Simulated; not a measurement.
**Band gap of Ti2CO2/Ti2CO2 (MXene bilayer) from density functionals to GW**

Aim: the gap of Ti2CO2/Ti2CO2 (MXene bilayer) at several levels of theory on one structure, with the time that each takes.

Program: an electronic-structure code. Level of theory: density functionals, hybrids and G0W0, plane waves, PAW. Results are calculated unless marked as measured.

### Step 1. Set-up

The cell holds 10 atoms: 2 C, 4 Ti and 4 O. Its edges and angles: a = 2.983 Å, b = 2.983 Å, c = 46.400 Å, α = 90.0°, β = 90.0°, γ = 120.0°. Regions: layer 1 (Ti2CO2), 5 atoms (1 C, 2 Ti and 2 O); layer 2 (Ti2CO2), 5 atoms (1 C, 2 Ti and 2 O). Vacuum lies along c.

The structure was relaxed with PBEsol-D3(BJ). At the settings of the band run the largest force is still 0.09 eV/Å. The runs that relaxed it are not among those shown. The Coulomb interaction is cut off across the vacuum.

### Step 2. PBEsol on the 9×9×1 mesh

Levels along a band path, at the cheap level, show where the edges lie and whether the meshes to come will hold them.

This step: DFT, PBEsol, plane waves, PAW; PAW set soft_1.

input.yaml

```yaml
crystal:
  lattice:
    - [2.9826688811, 0.0, 0.0]
    - [-1.4913344405, 2.5830670221, 0.0]
    - [0.0, 0.0, 46.4]
  atoms:
    - { symbol: C, position: [0.0, 0.0, 0.4225925787] }
    - { symbol: Ti, position: [0.3333333333, 0.6666666667, 0.4504337059] }
    - { symbol: Ti, position: [0.6666666667, 0.3333333333, 0.394745721] }
    - { symbol: O, position: [0.6666666667, 0.3333333333, 0.469926986] }
    - { symbol: O, position: [0.3333333333, 0.6666666667, 0.375140669] }
    - { symbol: C, position: [0.3333333333, 0.6666666667, 0.5774074213] }
    - { symbol: Ti, position: [0.6666666667, 0.3333333333, 0.605254279] }
    - { symbol: Ti, position: [0.0, 0.0, 0.5495662941] }
    - { symbol: O, position: [0.0, 0.0, 0.624859331] }
    - { symbol: O, position: [0.6666666667, 0.3333333333, 0.530073014] }
  periodic: [true, true, false]
kpoints:
  mp_grid: { grid: [9, 9, 1] }
  band_path:
    path:
      - [0, 0, 0]
      - [0.5, 0, 0]
      - [0.3333333333333, 0.3333333333333, 0]
      - [0, 0, 0]
    npoints: 10
hamiltonian:
  xc: pbesol
  pseudopotentials: { kind: paw, paw: { folder: soft_1 }, xc_functional: pbe }
scf:
  occupations: { method: fermi_dirac, width: 0.02 }
  n_extra_bands: 7
output:
  eigenvalues: true
  forces: true
  stress: true
  write_density: true
  write_potential: true
  elf: true
  volumetric_format: npy
```

Launch:

```
$ dft run input.yaml --threads 4 --pin off --max-ram 17510MiB --backend cpu --events-out ev --progress --plain --runs-dir out
```

Numbers of over 12 decimals in the logs are rounded to 6 here.

The log of the run:

```text
scf.n_extra_bands = 7 over 40 filled bands (N_el = 80.0): the run solves 47 bands
Engine: dft, aarch64-unknown-linux-gnu
Pseudopotentials: kind: paw
Pseudopotential: C, paw, valence charge 4, recommended cutoff 420 eV (normal), soft_1/C.paw
Pseudopotential: Ti, paw, valence charge 12, recommended cutoff 420 eV (normal), soft_1/Ti.paw
Pseudopotential: O, paw, valence charge 6, recommended cutoff 420 eV (normal), soft_1/O.paw
Functional definition: PBEsol
  exchange = pbesol_x
  correlation = pbesol_c
Crystal: 10 atoms, lattice volume = 357.486 Å³
Basis set: ecut = 420 eV, 6815 PW (Γ), exchange–correlation on 40×40×640 points (8 copies of the dense FFT grid, shifted against one another)
Bands: 47, of which v1, the nominal top of the filled ones, is band 40 counted from 1 (39 counted from 0)
Symmetry: 12 space group operations
Space group: P-3m1 (ITA 164), of the structure as read, at distance tolerance 7.1e-5 Å
k-points: 12 of 81
Non-local potential: C, projectors of the file, l = 0: 2, l = 1: 2, l = 2: 1
Non-local potential: Ti, projectors of the file, l = 0: 3, l = 1: 2, l = 2: 3, l = 3: 1
Non-local potential: O, projectors of the file, l = 0: 2, l = 1: 2, l = 2: 1
PAW form: soft (Blöchl's): semilocal exchange-correlation on the pseudo side does not see the compensation charge
PAW frozen core: C, regenerated for the run's functional, and the local potential with it (the file was generated under x = pbe(κ = 0.804, μ = 0.219515), c = pbe(β = 0.066725))
PAW frozen core: Ti, regenerated for the run's functional, and the local potential with it (the file was generated under x = pbe(κ = 0.804, μ = 0.219515), c = pbe(β = 0.066725))
PAW frozen core: O, regenerated for the run's functional, and the local potential with it (the file was generated under x = pbe(κ = 0.804, μ = 0.219515), c = pbe(β = 0.066725))
PAW one-centre angular grid: C, 110 points (default); XC on 64 Gauss nodes
PAW one-centre angular grid: Ti, 590 points (default); XC on 64 Gauss nodes
PAW one-centre angular grid: O, 110 points (default); XC on 64 Gauss nodes
Initial density: superposition of atomic densities (neutral atoms: chi_scale 0, normalization atom)
Initial wavefunctions: pseudopotential atomic-orbital guess
Functional: x = pbesol(κ = 0.804, μ = 0.123457), c = pbesol(β = 0.046)
SCF iter   1: F=—  HF=-12656.636255 eV  |F-HF|=—  |Δ(HF+E_count)|=         —  Δρ=1.15e-1  dr2=5.62e1  ethr=3.10e-3  ⟨swp⟩=9.9  Hψ=3393  notcnv=0
preconditioner: auto → Resta (q_TF=auto, 2.126 Å⁻¹)  ε∞=2.6  [insulator: Δε(μ)=2.715 eV  Ē_g=10.883 eV  σ=0.020 eV  W_gap=1.00  n_scr=30 (ndim 8)  ℏωp=13.6 eV  f_vac=0.681  D(μ)=0.00/eV (n_scr^D=0)  ε∞_Penn≈2.6  vacuum switching on, ρ_ref=8.6e-3 e/Å³]
SCF iter   2: F=—  HF=-12648.450884 eV  |F-HF|=—  |Δ(HF+E_count)|=    8.19e0  Δρ=1.00e-1  dr2=3.77e1  ethr=3.10e-3  ⟨swp⟩=6.7  Hψ=2004  notcnv=0  defer=22
preconditioner: auto → LDOS  [insulator: Δε(μ)=0.108 eV  Ē_g=7.384 eV  σ=0.020 eV  W_gap=0.87  n_scr=30 (ndim 8)  ℏωp=13.6 eV  f_vac=0.683  D(μ)=1.19/eV (n_scr^D=10)  ε∞_Penn≈4.4  β→1.0]
SCF iter   3: F=—  HF=-12643.898630 eV  |F-HF|=—  |Δ(HF+E_count)|=    4.55e0  Δρ=2.40e-2  dr2=3.28e0  ethr=3.10e-3  ⟨swp⟩=5.2  Hψ=1638  notcnv=0  defer=9
SCF iter   4: F=—  HF=-12643.319843 eV  |F-HF|=—  |Δ(HF+E_count)|=   5.79e-1  Δρ=1.04e-2  dr2=4.88e-1  ethr=3.10e-3  ⟨swp⟩=3.1  Hψ=1157  notcnv=0  defer=18
SCF iter   5: F=—  HF=-12643.274187 eV  |F-HF|=—  |Δ(HF+E_count)|=   4.57e-2  Δρ=5.49e-3  dr2=1.54e-1  ethr=6.10e-4  ⟨swp⟩=3.9  Hψ=1367  notcnv=0  defer=20
SCF iter   6: F=—  HF=-12643.251334 eV  |F-HF|=—  |Δ(HF+E_count)|=   2.29e-2  Δρ=2.67e-3  dr2=2.66e-2  ethr=1.92e-4  ⟨swp⟩=3.8  Hψ=1164  notcnv=0  defer=15
SCF iter   7: F=—  HF=-12643.246809 eV  |F-HF|=—  |Δ(HF+E_count)|=   4.53e-3  Δρ=5.08e-4  dr2=1.19e-3  ethr=3.32e-5  ⟨swp⟩=3.3  Hψ=1286  notcnv=0  defer=15
SCF iter   8: F=—  HF=-12643.246566 eV  |F-HF|=—  |Δ(HF+E_count)|=   2.42e-4  Δρ=1.86e-4  dr2=1.31e-4  ethr=1.49e-6  ⟨swp⟩=3.5  Hψ=1286  notcnv=0  defer=15
SCF iter   9: F=—  HF=-12643.246553 eV  |F-HF|=—  |Δ(HF+E_count)|=   1.37e-5  Δρ=5.70e-5  dr2=6.71e-6  ethr=1.64e-7  ⟨swp⟩=3.1  Hψ=1066  notcnv=0  defer=15
SCF iter  10: F=—  HF=-12643.246615 eV  |F-HF|=—  |Δ(HF+E_count)|=   6.26e-5  Δρ=2.63e-5  dr2=2.87e-6  ethr=8.38e-9  ⟨swp⟩=3.2  Hψ=1332  notcnv=0  defer=15
SCF iter  11: F=—  HF=-12643.246615 eV  |F-HF|=—  |Δ(HF+E_count)|=   5.64e-7  Δρ=1.03e-5  dr2=4.23e-7  ethr=3.58e-9  ⟨swp⟩=3.2  Hψ=1111  notcnv=0  defer=15
SCF iter  12: F=-12643.246615 eV  HF=-12643.246615 eV  |F-HF|=5.65e-9  |Δ(HF+E_count)|=   8.07e-8  Δρ=2.73e-6  dr2=4.24e-8  ethr=1.25e-10  ⟨swp⟩=29.2  Hψ=6632  notcnv=0
SCF 1 converged in 12 iterations: F = -12643.246615 eV  dr2 = 4.24e-8
[...]
NSCF: frozen V_eff on 31 k-points
WARN: The output density's exchange-correlation potential varies sharply where the density is thin. Do not read a vacuum level from v_tot or v_xc, or from such a field of the output density. On a cell that repeats whose density bears no net charge and no dipole along the vacuum's axis use v_es (v_loc + v_h of the components); under efield.dipole_correction with no amplitude use v_es + v_field, which holds any externa [...]
SCF converged after 12 iterations
Free energy (F): -12643.246615 eV
Harris-Foulkes:  -12643.246615 eV  (|F-HF|=5.65e-9)
Internal energy: -12643.246521 eV  (E = F + TS)
E sigma→0 (E₀):  -12643.246568 eV
Entropy (-TS):   -0.000094 eV (-0.009 meV/atom)
Fermi energy:    -5.711073 eV
--- Per-component energies (eV) ---
  E_band       = -2071.241845
  E_kinetic    = 1967.953640
  E_local      = -536228.275659  (includes V_loc(G=0)·N_el)
  E_nonlocal   = 496.972192
  E_hartree    = 266814.708914
  E_xc         = -842.834313
  E_vxc        = -1065.902611  (∫ρ·V_xc dr)
  E_paw        = -4881.669351  (= ΣΔE_a)
  E_vpaw       = -871.351960  (= ΣTr[D̂ρ^β])
  E_aug_tail   = 0.002868  (compensation charges beyond the density's cutoff)
  E_ewald      = 260029.154295
  E_core_change = 0.740891  (= ΣΔE_core)
  E_smearing   = -0.000094  (= −TS)
  E_closure    = 0.000000  (closes the sum)
  Σ components = -12643.246615   (vs F -12643.246615, Δ=0.00e0)
--- Forces (eV/Å), atoms counted from 1 ---
  atom   1  C     -0.00000000    -0.00000000    -0.01334998
  atom   2  Ti    -0.00000000     0.00000000    -0.04672028
  atom   3  Ti     0.00000000    -0.00000000    -0.08644683
  atom   4  O      0.00000000     0.00000000     0.00062220
  atom   5  O     -0.00000000    -0.00000000    -0.02928774
  atom   6  C      0.00000000     0.00000000     0.01334998
  atom   7  Ti    -0.00000000     0.00000000     0.08644683
  atom   8  Ti     0.00000000    -0.00000000     0.04672028
  atom   9  O     -0.00000000     0.00000000     0.02928774
  atom  10  O      0.00000000    -0.00000000    -0.00062220
  max |Σ_I F_I| component: 3.24e-17 eV/Å
--- 2D stress c σ (N/m, compression-positive) ---
        4.778601      -0.000000       0.000000
        0.000000       4.778601       0.000000
        0.000000       0.000000       0.000000
  P = ½ c Tr σ = 4.7786 N/m
--- Band table (eV; the first three rows and the last of 12) ---
  k-point 0: bands = [... 36 lower, -5.8363, -5.8363, -5.8170, -5.8170, -5.1866, -5.1866, -5.1857, -5.1857, ... 3 higher]
  k-point 1: bands = [... 36 lower, -6.9385, -6.6988, -6.5464, -6.5336, -5.0471, -5.0242, -4.5678, -4.5589, ... 3 higher]
  k-point 2: bands = [... 36 lower, -7.2090, -7.1999, -7.1724, -7.0679, -5.2615, -5.2038, -4.3818, -4.3740, ... 3 higher]
  k-point 11: bands = [... 36 lower, -8.9799, -8.7917, -8.7917, -8.5521, -4.6333, -4.6333, -4.1919, -4.1919, ... 3 higher]
```

Elapsed: 11 s, on 4 threads of Arm Neoverse V1, shared host; peak memory 0.87 GiB; 43 s of CPU time.

Reading the cycles: dr2 is the Hartree energy of the density residual (eV), the measure of convergence; HF is the Harris–Foulkes estimate of the energy, which meets the free energy F at convergence.

Numbers from this step:

```
filled bands                    : 40
gap                             : 0.2095 eV
valence top at                  : Γ
conduction bottom at            : M
least direct gap                : 0.6304 eV
cell height                     : 46.4 Å
thickness between outer atoms   : 11.59 Å
ionisation potential (top face) : 5.817 eV
electron affinity (top face)    : 5.607 eV
```

The gap is indirect, with the least direct gap 0.42 eV higher.

### Step 3. PBEsol+SOC on the 9×9×1 mesh

Spin-orbit coupling can split or shift the edges; a non-collinear run measures by how much.

This step: DFT, PBEsol with spin-orbit coupling, plane waves, PAW; PAW set soft_1.

input.yaml: that of step 2 with these lines changed.

```diff
@@ -20,14 +20,13 @@
   band_path:
-    path:
-      - [0, 0, 0]
-      - [0.5, 0, 0]
-      - [0.3333333333333, 0.3333333333333, 0]
-      - [0, 0, 0]
-    npoints: 10
+    path: [[0.0, 0.0, 0.0], [0.5, 0.0, 0.0], [0.3333333333, 0.3333333333, 0.0]]
+    npoints: 1
 hamiltonian:
   xc: pbesol
-  pseudopotentials: { kind: paw, paw: { folder: soft_1 }, xc_functional: pbe }
+  pseudopotentials: { kind: paw_fr, paw: { folder: soft_1 }, xc_functional: pbe }
 scf:
   occupations: { method: fermi_dirac, width: 0.02 }
-  n_extra_bands: 7
+  n_extra_bands: 14
+magnetization:
+  noncollinear: true
+  spin_orbit: true
 output:
```

The log of the run:

```text
[...]
non-collinear run that drives no moment, with spin-orbit: no starting moment large enough to seed its density (crystal.atoms[].spin), no starting occupations that ask for one, no magnetisation constraint and no magnetic field, so the semilocal B_xc is pinned to zero
Crystal: 10 atoms, lattice volume = 357.486 Å³
Basis set: ecut = 420 eV, 6815 PW (Γ), exchange–correlation on 40×40×640 points (8 copies of the dense FFT grid, shifted against one another)
Bands: 94, of which v1, the nominal top of the filled ones, is band 80 counted from 1 (79 counted from 0)
Symmetry: 12 space group operations + 12 with time reversal
[...]
k-points: 12 of 81
Projection manifold: j_resolved (fully-relativistic pseudo-atomic orbitals)
[...]
atom   6  C      0.00000000     0.00000000     0.01346106
  atom   7  Ti    -0.00000000     0.00000000     0.08631551
  atom   8  Ti     0.00000000    -0.00000000     0.04676566
  atom   9  O     -0.00000000     0.00000000     0.02927297
  atom  10  O     -0.00000000    -0.00000000    -0.00060162
  max |Σ_I F_I| component: 2.78e-17 eV/Å
--- 2D stress c σ (N/m, compression-positive) ---
        4.776626      -0.000000       0.000000
        0.000000       4.776626       0.000000
        0.000000       0.000000       0.000000
  P = ½ c Tr σ = 4.7766 N/m
--- Band table (eV; the first three rows and the last of 12) ---
  k-point 0: bands = [... 76 lower, -5.8261, -5.8261, -5.8082, -5.8082, -5.1877, -5.1877, -5.1866, -5.1866, ... 10 higher]
  k-point 1: bands = [... 76 lower, -6.5462, -6.5462, -6.5336, -6.5336, -5.0472, -5.0472, -5.0243, -5.0243, ... 10 higher]
  k-point 2: bands = [... 76 lower, -7.1707, -7.1707, -7.0677, -7.0677, -5.2615, -5.2615, -5.2039, -5.2039, ... 10 higher]
  k-point 11: bands = [... 76 lower, -8.7905, -8.7905, -8.5522, -8.5522, -4.6334, -4.6334, -4.6332, -4.6332, ... 10 higher]
[key lines of the parts left out:]
SCF converged after 14 iterations
Magnetization: |M| = 0.0000 μB,  M = (+0.0000, +0.0000, +0.0000) μB
Free energy (F): -12643.521977 eV
Fermi energy:    -5.710207 eV
```

Wall time 78 s (4 threads); peak memory 2.5 GiB.

Numbers from this step:

```
gap                             : 0.2007 eV
valence top at                  : Γ
conduction bottom at            : M
least direct gap                : 0.6206 eV
cell height                     : 46.4 Å
thickness between outer atoms   : 11.59 Å
ionisation potential (top face) : 5.808 eV
electron affinity (top face)    : 5.607 eV
```

The gap stands −0.01 eV against PBEsol.

### Step 4. HSE06 on the 6×6×1 mesh

HSE06 mixes in a quarter of exact exchange at short range. Exchange couples all pairs of k points, which makes a full band path dear, so levels are read on the mesh and at chosen points.

This step: DFT, HSE06, plane waves, PAW; PAW set soft_1.

input.yaml: that of step 3 with these lines changed.

```diff
@@ -18,3 +18,3 @@
 kpoints:
-  mp_grid: { grid: [9, 9, 1] }
+  mp_grid: { grid: [6, 6, 1] }
   band_path:
@@ -23,17 +23,8 @@
 hamiltonian:
-  xc: pbesol
-  pseudopotentials: { kind: paw_fr, paw: { folder: soft_1 }, xc_functional: pbe }
+  xc: hse06
+  pseudopotentials: { kind: paw, paw: { folder: soft_1 } }
 scf:
-  occupations: { method: fermi_dirac, width: 0.02 }
-  n_extra_bands: 14
-magnetization:
-  noncollinear: true
-  spin_orbit: true
+  occupations: { method: fixed }
+  n_extra_bands: 7
 output:
   eigenvalues: true
-  forces: true
-  stress: true
-  write_density: true
-  write_potential: true
-  elf: true
-  volumetric_format: npy
```

The log of the run:

```text
[...]
davidson cushion auto → on  (no smearing: the cushion is to keep the highest requested band from converging to the state above it; pin scf.eigensolver.cushion to override)
Crystal: 10 atoms, lattice volume = 357.486 Å³
Basis set: ecut = 420 eV, 6815 PW (Γ)
Bands: 47, of which v1, the nominal top of the filled ones, is band 40 counted from 1 (39 counted from 0)
Symmetry: 12 space group operations
[...]
k-points: 7 of 36
[...]
k-point 0: bands = [... 36 lower, -6.3503, -6.3503, -6.3305, -6.3305, -4.8166, -4.8166, -4.8147, -4.8147, ... 3 higher]
  k-point 1: bands = [... 36 lower, -7.6996, -7.5231, -7.4643, -7.4523, -4.8137, -4.7739, -3.9520, -3.9427, ... 3 higher]
  k-point 2: bands = [... 36 lower, -8.5687, -8.5312, -8.1456, -8.1376, -5.1559, -5.1069, -3.5126, -3.5068, ... 3 higher]
  k-point 6: bands = [... 36 lower, -10.0092, -9.8245, -9.8245, -9.5811, -4.1390, -4.1390, -3.6069, -3.6069, ... 3 higher]
  the weakly bound empty levels are not read free of the cell's end (exact_exchange)
[key lines of the parts left out:]
Free energy (F): -12778.350286 eV
Fermi energy:    -6.330466 eV
```

Wall time 2.5 min (4 threads); peak memory 5.5 GiB.

Numbers from this step:

* gap: 0.9822 eV
* valence top at: Γ
* conduction bottom at: M
* least direct gap: 1.514 eV
* ionisation potential (top face): 6.330 eV
* electron affinity (top face): 5.348 eV

The gap stands +0.77 eV against PBEsol.

(Part 1 of 2 ends here.)

[Paths, hosts, dates, memory and timing lines, banners, echoed tables and standing remarks are left out of the program output.]

[Logs are printed without paths, hosts, clocks, repeated set-up lines and the standing remarks that a program may print on its own settings, such as how far it seeks lower states.]

[Runs of the session that timed out or met a known fault of the program may be left out.]

[Cells called generated may have been cut or substituted from an entry of the Crystallography Open Database or the Materials Project.]

[Hosts, paths, dates, database ids (printed as entryN), source tags and the programs' standing remarks are cut or masked in the printed files.]
